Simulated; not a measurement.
# Simulated STM of Ag(110)-(1x3)-Tl surface alloy, part 2 of 2

Wanted: filled- and empty-state images of Ag(110)-(1x3)-Tl surface alloy.

Plane-wave DFT, PBE, built-in PAW (the session's first sound run).

So far, work function, upper face (eV): step 2 (relaxing the slab) 3.93.

### Step 3. Images and spectra (continued)

Band density in the ca plane at fractional y = 0.000, with atoms of Ag and Tl within 0.2 Å of it.

Values in units of 1e-2 Å⁻³, 13 rows by 16 columns, each cell a mean:
```
0.2 0.5 0.6 0.2 0.7 0.7 0.2 0.6 0.6 0.2 0.0 0.0 0.0 0.0 0.0 0.0
0.1 0.4 0.4 0.3 0.4 0.3 0.3 0.4 0.3 0.1 0.0 0.0 0.0 0.0 0.0 0.0
0.2 0.4 0.5 0.4 0.4 0.4 0.4 0.4 0.3 0.2 0.1 0.0 0.0 0.0 0.0 0.0
0.3 0.7 0.5 0.3 0.6 0.6 0.4 0.4 0.4 0.6 0.2 0.0 0.0 0.0 0.0 0.0
0.4 1.0 1.2 0.3 1.0 1.3 0.3 0.3 0.6 0.6 0.3 0.0 0.0 0.0 0.0 0.0
0.2 0.5 0.4 0.4 0.4 0.3 0.4 0.4 0.4 0.4 0.1 0.0 0.0 0.0 0.0 0.0
0.1 0.4 0.5 0.4 0.4 0.3 0.4 0.4 0.3 0.1 0.0 0.0 0.0 0.0 0.0 0.0
0.1 0.4 0.4 0.2 0.4 0.3 0.2 0.3 0.4 0.1 0.0 0.0 0.0 0.0 0.0 0.0
0.2 0.7 1.0 0.2 1.3 1.3 0.2 1.1 0.7 0.2 0.0 0.0 0.0 0.0 0.0 0.0
0.1 0.4 0.4 0.3 0.5 0.5 0.3 0.4 0.4 0.1 0.0 0.0 0.0 0.0 0.0 0.0
0.1 0.3 0.4 0.3 0.4 0.5 0.5 0.5 0.3 0.1 0.0 0.0 0.0 0.0 0.0 0.0
0.1 0.4 0.4 0.3 0.4 0.5 0.4 0.4 0.4 0.1 0.0 0.0 0.0 0.0 0.0 0.0
0.2 0.6 0.8 0.2 1.0 1.1 0.2 0.9 0.6 0.2 0.0 0.0 0.0 0.0 0.0 0.0
```
Columns run along c (16.0 Å, from fractional 0.29 to 0.98 of the cell), rows up along a (12.3 Å). Atoms in or near the plane, at fractional coordinates: Ag at (0.37, 0.00), Ag at (0.37, 0.33), Ag at (0.37, 0.67), Ag at (0.50, 0.00), Ag at (0.50, 0.33), Ag at (0.50, 0.67), Ag at (0.62, 0.00), Ag at (0.62, 0.33), Tl at (0.65, 0.67).

Band density in the ca plane at fractional y = 0.000, with atoms of Ag and Tl within 0.2 Å of it.

Ten steps, logarithmic in the rise over the least value, from '0' (0.00 × 1e-2 Å⁻³) to '9' (9.51 × 1e-2 Å⁻³), each cell a mean:
```
35667886445689875445787665421000000000000000
34566555445555555444556654321000000000000000
23455555555555555555555543211000000000000000
23345555555555555555655543321000000000000000
23445555555555555556665554432100000000000000
24556555555555555556666666543210000000000000
34666665445567765555555567654321000000000000
35667986445689985555537766765321000000000000
35666886445679975555546666764321000000000000
34566555445556655556655667654211000000000000
23455555555555555556666665543210000000000000
23345555555555555556665544321100000000000000
23445555555555555555555543221000000000000000
23456555555555555555555554321000000000000000
34666665445566665444566665321000000000000000
35677986445689976445898765421000000000000000
35667886445689875445787665421000000000000000
34566555444555555445556654321000000000000000
23455555555555555555555543211000000000000000
12344555555555555555555443210000000000000000
22345555555555555555555443210000000000000000
23455555545555555555556554311000000000000000
34566665444567665445566665321000000000000000
35677986445789976446898765421000000000000000
```
Columns run along c (16.0 Å, from fractional 0.29 to 0.98 of the cell), rows up along a (12.3 Å). Atoms in or near the plane, at fractional coordinates: Ag at (0.37, 0.00), Ag at (0.37, 0.33), Ag at (0.37, 0.67), Ag at (0.50, 0.00), Ag at (0.50, 0.33), Ag at (0.50, 0.67), Ag at (0.62, 0.00), Ag at (0.62, 0.33), Tl at (0.65, 0.67).

Band density in the ca plane at fractional y = 0.000, with atoms of Ag and Tl within 0.2 Å of it.

Values in Å⁻³, 13 rows by 16 columns, each cell a mean:
```
0.01 0.05 0.05 0.02 0.06 0.05 0.02 0.05 0.05 0.01 0.00 0.00 0.00 0.00 0.00 0.00
0.01 0.02 0.02 0.02 0.02 0.02 0.02 0.02 0.02 0.01 0.00 0.00 0.00 0.00 0.00 0.00
0.01 0.02 0.02 0.02 0.02 0.02 0.02 0.02 0.02 0.01 0.00 0.00 0.00 0.00 0.00 0.00
0.01 0.04 0.04 0.02 0.04 0.05 0.02 0.02 0.02 0.03 0.01 0.00 0.00 0.00 0.00 0.00
0.02 0.06 0.07 0.02 0.07 0.09 0.02 0.01 0.03 0.03 0.01 0.00 0.00 0.00 0.00 0.00
0.01 0.02 0.02 0.02 0.02 0.02 0.02 0.02 0.02 0.02 0.00 0.00 0.00 0.00 0.00 0.00
0.00 0.01 0.02 0.02 0.02 0.02 0.02 0.02 0.02 0.01 0.00 0.00 0.00 0.00 0.00 0.00
0.01 0.03 0.02 0.02 0.02 0.02 0.02 0.02 0.03 0.01 0.00 0.00 0.00 0.00 0.00 0.00
0.02 0.07 0.09 0.02 0.11 0.11 0.02 0.10 0.07 0.02 0.00 0.00 0.00 0.00 0.00 0.00
0.01 0.03 0.03 0.02 0.03 0.03 0.02 0.03 0.03 0.01 0.00 0.00 0.00 0.00 0.00 0.00
0.00 0.01 0.02 0.02 0.02 0.02 0.02 0.02 0.01 0.00 0.00 0.00 0.00 0.00 0.00 0.00
0.01 0.02 0.02 0.02 0.02 0.02 0.02 0.02 0.02 0.01 0.00 0.00 0.00 0.00 0.00 0.00
0.02 0.06 0.07 0.02 0.09 0.08 0.02 0.07 0.06 0.01 0.00 0.00 0.00 0.00 0.00 0.00
```
Columns run along c (16.0 Å, from fractional 0.29 to 0.98 of the cell), rows up along a (12.3 Å). Atoms in or near the plane, at fractional coordinates: Ag at (0.37, 0.00), Ag at (0.37, 0.33), Ag at (0.37, 0.67), Ag at (0.50, 0.00), Ag at (0.50, 0.33), Ag at (0.50, 0.67), Ag at (0.62, 0.00), Ag at (0.62, 0.33), Tl at (0.65, 0.67).

By hand: a state at energy E under a flat barrier decays with κ = 0.512 √(barrier in eV) Å⁻¹. For the window at +0.3 V the mean barrier is 3.98 − (+0.15) = 3.83 eV, so κ = 1.00 Å⁻¹ for states at the zone centre; the fit gives 1.06 Å⁻¹. It is larger, as for states with momentum along the surface, which decay faster.

Over the biases and setpoints the corrugation runs from 0.54 to 1.5 Å.

### Step 4. A changed input

A run with a changed input: it repeats the earlier run that gave the images with kpoints.mp_grid.grid from [6, 20, 1] to [2, 5, 1]; its output block differs too.

input.yaml

```yaml
crystal:
  lattice:
    - [12.27, 0.0, 0.0]
    - [0.0, 2.8920667351, 0.0]
    - [0.0, 0.0, 23.0841334701]
  atoms:
    - { symbol: Ag, position: [1.7e-09, 0.0, 0.3682182834] }
    - { symbol: Ag, position: [0.3333333317, 0.0, 0.3682182834] }
    - { symbol: Ag, position: [0.6666666667, 0.0, 0.3682182834] }
    - { symbol: Ag, position: [0.1666666667, 0.5, 0.4308601568] }
    - { symbol: Ag, position: [0.5000000017, 0.5, 0.4308601568] }
    - { symbol: Ag, position: [0.8333333317, 0.5, 0.4308601568] }
    - { symbol: Ag, position: [0.0006977971, 0.0, 0.4952300303] }
    - { symbol: Ag, position: [0.3326355363, 0.0, 0.4952300303] }
    - { symbol: Ag, position: [0.6666666667, 0.0, 0.4981365056] }
    - { symbol: Ag, position: [0.1666666667, 0.5, 0.5621344402] }
    - { symbol: Ag, position: [0.5008318466, 0.5, 0.5612917179] }
    - { symbol: Ag, position: [0.8325014867, 0.5, 0.5612917179] }
    - { symbol: Ag, position: [-0.000975879, 0.0, 0.6213214213] }
    - { symbol: Ag, position: [0.3343092123, 0.0, 0.6213214213] }
    - { symbol: Tl, position: [0.6666666667, 0.0, 0.6489218727] }
kpoints:
  mp_grid: { grid: [2, 5, 1] }
hamiltonian:
  xc: pbe
scf:
  occupations: { method: fermi_dirac, width: 0.05 }
  convergence: { dr2_threshold: 1.0e-09 }
  n_extra_bands: 30
efield:
  axis: 3
  dipole_correction: true
  ramp_position: 0.97
  ramp_width: 0.06
output:
  band_densities: [{ e_range: [-1.0, 0] }, { e_range: [0, 1.0] }]
  write_potential: true
  write_density: true
  volumetric_format: npy
```

Started as:

```console
> dft run input.yaml --threads 4 --pin off --max-ram 12288MiB --backend cpu --events-out ev --progress --plain --runs-dir out
```

It took 35 s on 4 threads of Arm Neoverse V2, shared host; peak memory 2.9 GiB.

```csv
quantity,this run,earlier run,difference
"work function, upper face (eV)",3.904,3.984,-0.080
"work function, lower face (eV)",4.226,4.193,0.032
dipole along the normal (e·Å),0.06315,0.04103,0.022
decay constant at -1 V (Å⁻¹),1.119,1.108,0.011
"corrugation at -1 V, setpoint from 2.5 Å (Å)",1.152,1.343,-0.19
decay constant at +1 V (Å⁻¹),0.9642,0.9780,-0.014
"corrugation at +1 V, setpoint from 2.5 Å (Å)",1.191,0.9625,0.23
```

What moves beyond 0.01 in its unit (for the dipole 0.5 % and 5e-5 e·Å, for corrugations under 0.1 Å a tenth of their size): dipole along the normal (+0.0221 e·Å), corrugation at +1 V, setpoint from 2.5 Å (+0.229 Å), corrugation at -1 V, setpoint from 2.5 Å (-0.192 Å), work function, upper face (-0.0805 eV) and work function, lower face (+0.0323 eV), among others.

The change shows in the results, which are not taken further.

### Step 5. Varying the input

Another changed input: it repeats the earlier run that gave the images with scf.mixing.algorithm to broyden, scf.mixing.beta to 0.05 and basis.ecutwfc to 800 eV; its output block differs too.

input.yaml: that of step 4 with these lines changed.

```diff
@@ -22,3 +22,3 @@
 kpoints:
-  mp_grid: { grid: [2, 5, 1] }
+  mp_grid: { grid: [6, 20, 1] }
 hamiltonian:
@@ -29,2 +29,3 @@
   n_extra_bands: 30
+  mixing: { algorithm: broyden, beta: 0.05 }
 efield:
@@ -39 +40,3 @@
   volumetric_format: npy
+basis:
+  ecutwfc: "800 eV"
```

Run time: 15 min. Hardware: 4 threads; peak memory 11 GiB; 61 min of CPU time.

Numbers from this step:

```yaml
energy_at_zero_smearing: -117708.1882 eV
dipole_along_the_normal: 0.04100 e·Å
decay_constant_at_minus_1_v: 1.107 Å⁻¹
decay_constant_at_plus_1_v: 0.9773 Å⁻¹
step_between_the_vacuum_levels: -0.2091 eV
```

Tip height over the top atom over a1 and a2. Constant current at the density 4.503e-04 e/Å^3, sample bias -1 V.

Values in Å, 12 rows by 16 columns, each cell a mean:
```
2.12 2.01 1.86 1.87 2.03 2.12 2.08 2.06 2.45 2.87 3.07 3.06 2.82 2.38 2.06 2.09
2.11 2.00 1.85 1.86 2.02 2.11 2.07 2.06 2.44 2.87 3.07 3.05 2.81 2.37 2.05 2.08
2.09 1.99 1.83 1.85 2.01 2.10 2.06 2.04 2.43 2.85 3.05 3.04 2.80 2.36 2.04 2.07
2.08 1.97 1.82 1.84 1.99 2.08 2.04 2.03 2.41 2.84 3.04 3.02 2.78 2.34 2.02 2.05
2.06 1.95 1.81 1.82 1.97 2.06 2.03 2.01 2.39 2.82 3.03 3.01 2.77 2.33 2.01 2.04
2.05 1.95 1.80 1.82 1.97 2.05 2.02 2.01 2.39 2.82 3.02 3.01 2.76 2.32 2.00 2.03
2.06 1.95 1.80 1.82 1.97 2.06 2.02 2.01 2.39 2.82 3.02 3.01 2.77 2.32 2.00 2.03
2.07 1.96 1.81 1.83 1.98 2.07 2.03 2.02 2.40 2.83 3.03 3.02 2.78 2.33 2.01 2.04
2.08 1.98 1.83 1.84 2.00 2.09 2.05 2.03 2.42 2.84 3.05 3.03 2.79 2.35 2.03 2.06
2.10 1.99 1.84 1.86 2.01 2.10 2.07 2.05 2.43 2.86 3.06 3.04 2.81 2.37 2.04 2.08
2.11 2.01 1.85 1.87 2.03 2.12 2.08 2.06 2.45 2.87 3.07 3.05 2.82 2.38 2.05 2.09
2.12 2.01 1.86 1.87 2.03 2.12 2.09 2.07 2.45 2.88 3.07 3.06 2.82 2.38 2.06 2.09
```
Columns: a1 from 0 to 0.967; rows upwards: a2 from 0 to 0.963.

Tip height over the top atom over a1 and a2. Constant current at the density 6.597e-04 e/Å^3, sample bias +1 V.

Values in Å, 12 rows by 16 columns, each cell a mean:
```
2.39 2.27 2.11 2.13 2.30 2.39 2.35 2.26 2.44 2.77 2.94 2.93 2.73 2.41 2.27 2.36
2.38 2.27 2.10 2.12 2.29 2.38 2.34 2.25 2.43 2.75 2.93 2.92 2.71 2.39 2.26 2.35
2.37 2.26 2.09 2.11 2.28 2.37 2.33 2.24 2.41 2.73 2.91 2.89 2.69 2.38 2.25 2.35
2.36 2.24 2.08 2.10 2.27 2.36 2.32 2.23 2.39 2.71 2.88 2.87 2.66 2.35 2.24 2.33
2.35 2.23 2.07 2.09 2.26 2.35 2.31 2.22 2.37 2.68 2.86 2.84 2.64 2.34 2.23 2.33
2.35 2.23 2.06 2.08 2.25 2.35 2.31 2.21 2.36 2.67 2.85 2.83 2.63 2.33 2.22 2.32
2.35 2.23 2.06 2.08 2.25 2.35 2.31 2.21 2.36 2.67 2.85 2.83 2.63 2.33 2.22 2.32
2.36 2.24 2.07 2.09 2.26 2.36 2.32 2.22 2.38 2.69 2.87 2.85 2.65 2.34 2.23 2.33
2.37 2.25 2.08 2.10 2.27 2.37 2.33 2.24 2.40 2.72 2.89 2.88 2.68 2.36 2.24 2.34
2.38 2.26 2.10 2.12 2.28 2.38 2.34 2.25 2.42 2.74 2.92 2.90 2.70 2.38 2.25 2.35
2.39 2.27 2.11 2.12 2.29 2.39 2.35 2.26 2.44 2.76 2.94 2.92 2.72 2.40 2.26 2.36
2.39 2.27 2.11 2.13 2.30 2.39 2.35 2.26 2.45 2.77 2.95 2.93 2.73 2.41 2.27 2.36
```
Columns: a1 from 0 to 0.967; rows upwards: a2 from 0 to 0.963.

```csv
quantity,this run,earlier run,difference
"work function, upper face (eV)",3.984,3.984,-5.6e-5
"work function, lower face (eV)",4.193,4.193,-2.3e-4
dipole along the normal (e·Å),0.04100,0.04103,-3.2e-5
decay constant at -1 V (Å⁻¹),1.107,1.108,-9.7e-4
"corrugation at -1 V, setpoint from 2.5 Å (Å)",1.343,1.343,2.7e-5
decay constant at +1 V (Å⁻¹),0.9773,0.9780,-7.0e-4
"corrugation at +1 V, setpoint from 2.5 Å (Å)",0.9617,0.9625,-8.2e-4
```

Nothing in the table moves by 0.01 in its unit (for the dipole 0.5 % and 5e-5 e·Å). The run took 19 SCF cycles against 10.

### Step 6. Outcome

| Property | Result |
| --- | --- |
| work function | 3.98 eV |
| filled states, sample bias -0.3 V, setpoint the mean density at 2.5 Å | corrugation 1.5 Å, highest over Tl |
| filled states, sample bias -0.3 V, setpoint the mean density at 4 Å | corrugation 1.3 Å, highest over Tl |
| filled states, sample bias -1 V, setpoint the mean density at 2.5 Å | corrugation 1.3 Å, highest over Tl |
| filled states, sample bias -1 V, setpoint the mean density at 4 Å | corrugation 1.2 Å, highest over Tl |
| filled states, sample bias -2 V, setpoint the mean density at 2.5 Å | corrugation 1.2 Å, highest over Tl |
| filled states, sample bias -2 V, setpoint the mean density at 4 Å | corrugation 0.96 Å, highest over Tl |
| empty states, sample bias +0.3 V, setpoint the mean density at 2.5 Å | corrugation 1.5 Å, highest over Tl |
| empty states, sample bias +0.3 V, setpoint the mean density at 4 Å | corrugation 1.3 Å, highest over Tl |
| empty states, sample bias +1 V, setpoint the mean density at 2.5 Å | corrugation 0.96 Å, highest over Tl |
| empty states, sample bias +1 V, setpoint the mean density at 4 Å | corrugation 0.54 Å, highest over Tl |
| empty states, sample bias +2 V, setpoint the mean density at 2.5 Å | corrugation 1.1 Å, highest over Tl |
| empty states, sample bias +2 V, setpoint the mean density at 4 Å | corrugation 0.74 Å, highest over Tl |

The bright spots lie over Tl in the filled states and over Tl in the empty states, with corrugations from 0.54 to 1.5 Å. Between 3 and 5 Å the density falls as exp(−2κz) with κ from 0.91 to 1.13 Å⁻¹, so the current drops by a factor of 6.2 to 9.7 per ångström. The Tersoff-Hamann model takes an s-wave tip and leaves out forces between tip and sample. Images nearer than 3 Å are at the edge of what it can describe. The in-plane cell was held at the value typed in, not relaxed. Spin-orbit coupling is left out, which matters for the bands of elements this heavy.

[Logs are printed without paths, hosts, clocks, repeated set-up lines and the standing remarks that a program may print on its own settings, such as how far it seeks lower states.]

[Hosts, paths, dates, database ids (printed as entryN), source tags and the programs' standing remarks are cut or masked in the printed files.]
